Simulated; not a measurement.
Entries from a set of simulations; values are calculated unless marked as measured.

```
MnCuS2, from a guessed structure to a relaxed one
1.0
    -3.43482    3.43482    2.66245
     3.43482   -3.43482    2.66245
     3.43482    3.43482   -2.66245
Cu Mn S
2 2 4
Direct
  0.75000 0.75000 0.00000
  0.25000 0.25000 0.00000
  0.25000 0.75000 0.50000
  0.75000 0.25000 0.50000
  0.82597 0.67403 0.50000
  0.32597 0.82597 0.15195
  0.17403 0.32597 0.50000
  0.67403 0.17403 0.84805
# method: DFT, PBE, plane-wave PAW, files of the set soft_1, scalar-relativistic, ferromagnetic start, cell and ions relaxed at zero pressure; PAW set soft_1 (and 1 further level or step)
# program: unnamed code
# settings of one run: cutoff 420 eV, 6×6×6 k-mesh, Fermi-Dirac occupations, smearing width 0.05 eV, collinear spin, PAW set soft 1, starting moments 0.6 0.6 4 4 0 0 0 0 μB
# cost: 2 runs, 5.4 min in all on 4 threads of Arm Neoverse V1, shared host (the runs of this entry)
# notes: In doubt: warnings of the run leave room for a lower electronic state (in some of the runs), so energies may not be the lowest and differences between runs may mislead. The run is spin-polarised, with a total moment of 2.31 μB a cell (absolute 2.64). The program’s warnings: other magnetic order. Bands cross the Fermi level, so it is a metal or semimetal at this level. The program estimates, without running it, that another magnetic order lies lower than the one relaxed here.
# space group, relaxed: I4/mcm
# conventional cell: a = 6.870, b = 6.870, c = 5.325 Å; α = 90.0°, β = 90.0°, γ = 90.0°
# volume per atom: 15.71 Å³ (guess 18.30)
# total moment: 2.31 μB in the cell of 8 atoms
```

[Logs are printed without paths, hosts, clocks, repeated set-up lines and the standing remarks that a program may print on its own settings, such as how far it seeks lower states.]

[Hosts, paths, dates, database ids (printed as entryN), source tags and the programs' standing remarks are cut or masked in the printed files.]
